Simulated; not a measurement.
# Quasiparticle gap of Ge3H (hydrogen-terminated (111) film, 6 layers), part 2 of 2

How far does one-shot GW move the HSE06 gap of Ge3H (hydrogen-terminated (111) film, 6 layers)?

HSE06, then G0W0 on it, plane waves, PAW. Known limits of the many-body steps: not at the basis limit; coarse mesh for a sheet; no spin-orbit coupling.

So far. Step 2 (The starting point: HSE06): The gap is direct, at Γ.

In doubt: masses and optical values from hybrid runs of this build are listed as unsure, which bears on the screening that GW takes from such a start.

## 3. One-shot GW

G0W0 replaces the xc potential by the self-energy, built once from these orbitals. Only a window of levels is corrected, while the sums run over the empty bands that the input names. This step takes PAW set soft_1 files.

This step: G0W0 on HSE06, plane waves, PAW; PAW set soft_1.

The input, input.yaml:

```yaml
crystal:
  lattice:
    - [4.000810168, 0.0, 0.0]
    - [-2.000405084, 3.4648032412, 0.0]
    - [0.0, 0.0, 43.9]
  atoms:
    - { symbol: Ge, position: [0.3333333333, 0.6666666667, 0.4172375735] }
    - { symbol: Ge, position: [0.0, 0.0, 0.4350418714] }
    - { symbol: Ge, position: [0.0, 0.0, 0.4906877704] }
    - { symbol: Ge, position: [0.6666666667, 0.3333333333, 0.5093122296] }
    - { symbol: Ge, position: [0.6666666667, 0.3333333333, 0.5649581286] }
    - { symbol: Ge, position: [0.3333333333, 0.6666666667, 0.5827624265] }
    - { symbol: H, position: [0.3333333333, 0.6666666667, 0.3818705692] }
    - { symbol: H, position: [0.3333333333, 0.6666666667, 0.6181294308] }
  periodic: [true, true, false]
kpoints:
  mp_grid: { grid: [6, 6, 1] }
hamiltonian:
  xc: hse06
  pseudopotentials: { kind: paw, paw: { folder: soft_1 } }
scf:
  occupations: { method: fixed }
gw:
  n_empty_bands: 417
  ecut_chi: 45
  qp_bands: [v2, c2]
  qp_kpoints: band_edges
  screening: { model: contour_deformation }
```

Run with:

```bash
> dft run input.yaml --threads 3 --pin off --max-ram 92160MiB --backend cuda --events-out ev --progress --plain --runs-dir out --devices 1 --max-vram 13GiB
```

Numbers of over 12 decimals in the logs are rounded to 6 here.

Log:

```text
GPUs: using 1 of 1 available (devices: 1).
[...]
GPU FFT provider: cuFFT
GPU libraries: cuBLAS 13.8.2, cuFFT 12.4.0, cuSOLVER 12.3.4
Crystal: 8 atoms, lattice volume = 608.543 Å³
Basis set: ecut = 420 eV, 11979 PW (Γ)
Bands: 52, of which v1, the nominal top of the filled ones, is band 43 counted from 1 (42 counted from 0)
Symmetry: 12 space group operations
[...]
k-points: 7 of 36
[...]
GPU buffer pool allocated for 218700 grid points (all kernels)
[...]
SCF iter   7: F=-25801.074501 eV  HF=-25801.074502 eV  |F-HF|=8.93e-7  |Δ(HF+E_count)|=   8.61e-7  Δρ=3.26e-5  dr2=3.23e-6  ethr=6.62e-8  ⟨swp⟩=4.0  Hψ=977  notcnv=0
SCF 1 stopped early in 7 iterations: F = -25801.074501 eV  dr2 = 3.23e-6
[...]
GPU FFT provider: cuFFT
GPU libraries: cuBLAS 13.8.2, cuFFT 12.4.0, cuSOLVER 12.3.4
[...]
GPU buffer pool allocated for 218700 grid points (all kernels)
[...]
Frozen-core exchange: fock
SCF iter   1: F=—  HF=-25806.545457 eV  |F-HF|=—  |Δ(HF+E_count)|=         —  Δρ=4.40e-3  dr2=3.91e-2  ethr=3.76e-8  ⟨swp⟩=14.7  Hψ=2643  notcnv=0
[...]
SCF iter   6: F=-25806.521530 eV  HF=-25806.521540 eV  |F-HF|=9.61e-6  |Δ(HF+E_count)|=   4.18e-4  Δρ=5.47e-5  dr2=9.18e-6  ethr=3.94e-9  ⟨swp⟩=7.6  Hψ=1657  notcnv=0  defer=7
SCF 2 stopped early in 6 iterations: F = -25806.521530 eV  dr2 = 9.18e-6
hybrid outer 1: dexx = +3.235e-2 eV, tail = 2.26e-4 eV
GPU FFT provider: cuFFT
GPU libraries: cuBLAS 13.8.2, cuFFT 12.4.0, cuSOLVER 12.3.4
GPU buffer pool allocated for 218700 grid points (all kernels)
[...]
Frozen-core exchange: fock
SCF iter   1: F=—  HF=-25806.522526 eV  |F-HF|=—  |Δ(HF+E_count)|=         —  Δρ=4.23e-5  dr2=5.08e-6  ethr=1.31e-6  ⟨swp⟩=3.6  Hψ=847  notcnv=0
[...]
SCF iter   3: F=-25806.522529 eV  HF=-25806.522529 eV  |F-HF|=5.89e-8  |Δ(HF+E_count)|=   2.07e-6  Δρ=4.15e-6  dr2=7.69e-8  ethr=3.39e-10  ⟨swp⟩=6.0  Hψ=1365  notcnv=0  defer=3
SCF 3 converged in 3 iterations: F = -25806.522529 eV  dr2 = 7.69e-8
[...]
NSCF: frozen V_eff on 7 k-points
Exchange-term sweep: 0 of 7 (spin, k) points
Exchange-term sweep: 1 of 7 (spin, k) points
Exchange-term sweep: 2 of 7 (spin, k) points
Exchange-term sweep: 3 of 7 (spin, k) points
Exchange-term sweep: 4 of 7 (spin, k) points
Exchange-term sweep: 5 of 7 (spin, k) points
Exchange-term sweep: 6 of 7 (spin, k) points
Exchange-term sweep: 7 of 7 (spin, k) points
G₀W₀ screening: q 1/7
[... further progress lines ...]
[...]
Free energy (F): -25806.522529 eV
Frozen-core exchange: fock
[...]
Internal energy: -25806.522529 eV  (E = F + TS)
E sigma→0 (E₀):  -25806.522529 eV
Fermi energy:    -4.756990 eV
[...]
--- Band table (eV; the first three rows and the last of 7) ---
  k-point 0: bands = [... 39 lower, -5.3651, -5.3651, -4.7570, -4.7570, -3.5650, -3.1836, -3.0426, -1.1495]
  k-point 1: bands = [... 39 lower, -6.4863, -6.0643, -5.9268, -5.2443, -2.2131, -2.1738, -2.0230, -1.0797]
  k-point 2: bands = [... 39 lower, -7.3277, -6.7363, -6.5919, -6.0153, -2.9250, -2.6593, -2.3697, -1.4444]
  k-point 6: bands = [... 39 lower, -8.9355, -8.2344, -7.3098, -7.3098, -1.5728, -1.5728, -1.4540, 0.4812]
  the weakly bound empty levels are not read free of the cell's end (exact_exchange)
  guard bands above this table: 5 of the run's 52 bands. The solve was not asked for them (output.publish_guard_bands: true or output.eigenvalues: true publishes all)
--- G₀W₀: contour deformation, 6 samples at zero and on the imaginary axis and 2 off it, 36 q-points, 417 empty bands' worth ---
  eigenvalues of the whole cell's RPA ε∞ on this k-mesh (on a slab, of 1 + 4πα/V) = 1.2138, 4.4680, 4.4680; static W/v taken at q = 0 is 0.412428
  gw.qp_kpoints: band_edges: 5 of 7 stored k-points solved, in 1 pass; an edge of the gap read off the rows below is read off those points alone
    valence top: of the k-points left out ik 4 came nearest to being solved in a further pass, in band 43 (counted from 1, as in the quasiparticle table): it holds the edge there only if its correction is more favourable than any solved in that band by at least 1.334 eV; those differ by 0.058 eV
    conduction bottom: of the k-points left out ik 5 came nearest to being solved in a further pass, in band 44 (counted from 1, as in the quasiparticle table): it holds the edge there only if its correction is more favourable than any solved in that band by at least 1.260 eV; those differ by 0.280 eV
    ik  band        ε_KS         Σx   Σc(E_QP)       V_xc       Z   E_QP_lin       E_QP  E_QP is
     0    42     -4.7570   -15.3511     1.0067   -14.4432  0.7752    -4.6583    -4.6581  root
     0    43     -4.7570   -15.3511     1.0067   -14.4432  0.7752    -4.6583    -4.6581  root
     0    44     -3.5650    -9.8431    -2.9721   -13.3382  0.7789    -3.0351    -3.0419  root
     0    45     -3.1836    -9.8520    -2.9885   -13.4002  0.7764    -2.6158    -2.6239  root
     1    42     -5.9268   -15.1378     1.3155   -13.8710  0.7648    -5.8782    -5.8781  root
     1    43     -5.2443   -15.2221     1.1173   -14.1930  0.7718    -5.1562    -5.1560  root
     1    44     -2.2131    -8.5334    -3.1918   -12.1654  0.7771    -1.7680    -1.7729  root
     1    45     -2.1738    -8.5525    -3.2522   -12.1986  0.7734    -1.7760    -1.7799  root
     2    42     -6.5919   -15.0629     1.5425   -13.5624  0.7619    -6.5500    -6.5499  root
     2    43     -6.0153   -15.1635     1.3649   -13.8736  0.7656    -5.9405    -5.9403  root
     2    44     -2.9250    -7.3320    -3.1823   -10.7573  0.7793    -2.6807    -2.6821  root
     2    45     -2.6593    -8.8860    -3.1096   -12.4438  0.7777    -2.2061    -2.2110  root
     3    42     -6.9278   -15.1281     1.6763   -13.4873  0.7585    -6.8923    -6.8923  root
     3    43     -6.3281   -15.1686     1.4724   -13.7702  0.7629    -6.2543    -6.2542  root
     3    44     -3.0584    -7.3810    -3.2027   -10.8307  0.7793    -2.8100    -2.8114  root
     3    45     -2.8356    -8.9645    -3.1167   -12.5127  0.7781    -2.3996    -2.4041  root
     6    42     -7.3098   -14.8187     1.7199   -13.1402  0.7540    -7.2685    -7.2684  root
     6    43     -7.3098   -14.8187     1.7199   -13.1402  0.7540    -7.2685    -7.2684  root
     6    44     -1.5728    -7.0693    -3.4542   -10.7992  0.7754    -1.2952    -1.2971  root
     6    45     -1.5728    -7.0693    -3.4542   -10.7992  0.7754    -1.2952    -1.2971  root
```

Wall time 2.2 min (1 × NVIDIA H100 80GB HBM3 (shared by 6 runs) with 3 threads of AMD EPYC 7R13 (Zen 3), shared host); peak memory 3.1 GiB; 2.6 min of CPU time.

Numbers from this step:

| Property | Result |
| --- | --- |
| bands summed | 460 |
| plane waves in the screening matrix | 409 |
| q-points in the mesh | 36 |
| G0W0 gap on the mesh | 1.616 eV |
| k of the valence top | 0, 0, 0 |
| k of the conduction bottom | 0, 0, 0 |
| starting gap on the mesh | 1.192 eV |
| Z at the valence top | 0.7752 |
| Z at the conduction bottom | 0.7789 |
| least direct G0W0 gap on the computed points | 1.616 eV |

The gap on the mesh goes from 1.19 eV to 1.62 eV, a correction of +0.42 eV. Between the two edge states, bare exchange in place of the xc potential would open the gap by 4.40 eV, and correlation takes back 3.98 eV.

Limits: finite bands, cutoff and mesh; coarse mesh for a sheet; no spin-orbit coupling. v1 is the top filled band, c1 the lowest empty one. Levels before and after the correction, in eV, zero at the valence-band top of each column:

|  | conduction bottom | valence top |
| --- | --- | --- |
| HSE06 | 1.19 | 0.00 |
| G0W0 | 1.62 | 0.00 |

|  | level | occupation | energy (eV) |
| --- | --- | --- | --- |
| HSE06 | Γ v2-v1 | 2 | 0.000 |
| HSE06 | Γ c1 | 0 | 1.192 |
| HSE06 | Γ c2 | 0 | 1.573 |
| G0W0 | Γ v2-v1 | 2 | 0.000 |
| G0W0 | Γ c1 | 0 | 1.616 |
| G0W0 | Γ c2 | 0 | 2.034 |

How the two edges are built up, in eV (the quasiparticle level is the starting level plus Σx plus Σc less Vxc):

| run | edge | start | Σx | Σc | Vxc | Z | QP |
| --- | --- | --- | --- | --- | --- | --- | --- |
| G0W0 | valence top | -4.76 | -15.35 | 1.01 | -14.44 | 0.78 | -4.66 |
| G0W0 | conduction bottom | -3.56 | -9.84 | -2.97 | -13.34 | 0.78 | -3.04 |

For a hybrid start, Vxc holds its share of exact exchange.

## 4. Outcome

| Item | Value |
| --- | --- |
| HSE06 gap | 1.19 eV, direct |
| G0W0 gap on the mesh | 1.62 eV, from k = Γ to k = Γ |
| GW settings | 6×6×1 mesh, 417 empty bands, screening to 45 eV, PAW set soft_1 files |
| known limits | not at the basis limit; coarse mesh for a sheet; no spin-orbit coupling |

In words: The correction moves the gap on the mesh from 1.19 eV to 1.62 eV (+0.42 eV): the valence edge shifts by +0.10 eV and the conduction edge by +0.52 eV on the run's own scale; in a sheet such absolute shifts are far from their band limit. Z is 0.78 and 0.78 at the edges, as usual for well-defined quasiparticles. The GW step took 2.2 min, about 2.5 times the 53 s of the HSE06 step. Bands and cutoff are finite, so the gap is not at the basis limit. The miss can reach some tenths of an eV and take either sign; the mesh is an error of its own. In a film the band edges may be surface states, so its gap need not approach the bulk's. At these cutoffs the gaps of films stand short of the band limit, often by tenths of an eV, while the trend with thickness is less touched. The mesh in the plane is coarse for a sheet; gap and any exciton binding can still move on denser ones. The many-body steps are scalar-relativistic: spin-orbit coupling is not in them.

[Paths, hosts, dates, memory and timing lines, banners, echoed tables and standing remarks are left out of the program output.]

[Logs are printed without paths, hosts, clocks, repeated set-up lines and the standing remarks that a program may print on its own settings, such as how far it seeks lower states.]

[Runs of the session that timed out or met a known fault of the program may be left out.]

[Cells called generated may have been cut or substituted from an entry of the Crystallography Open Database or the Materials Project.]

[Hosts, paths, dates, database ids (printed as entryN), source tags and the programs' standing remarks are cut or masked in the printed files.]
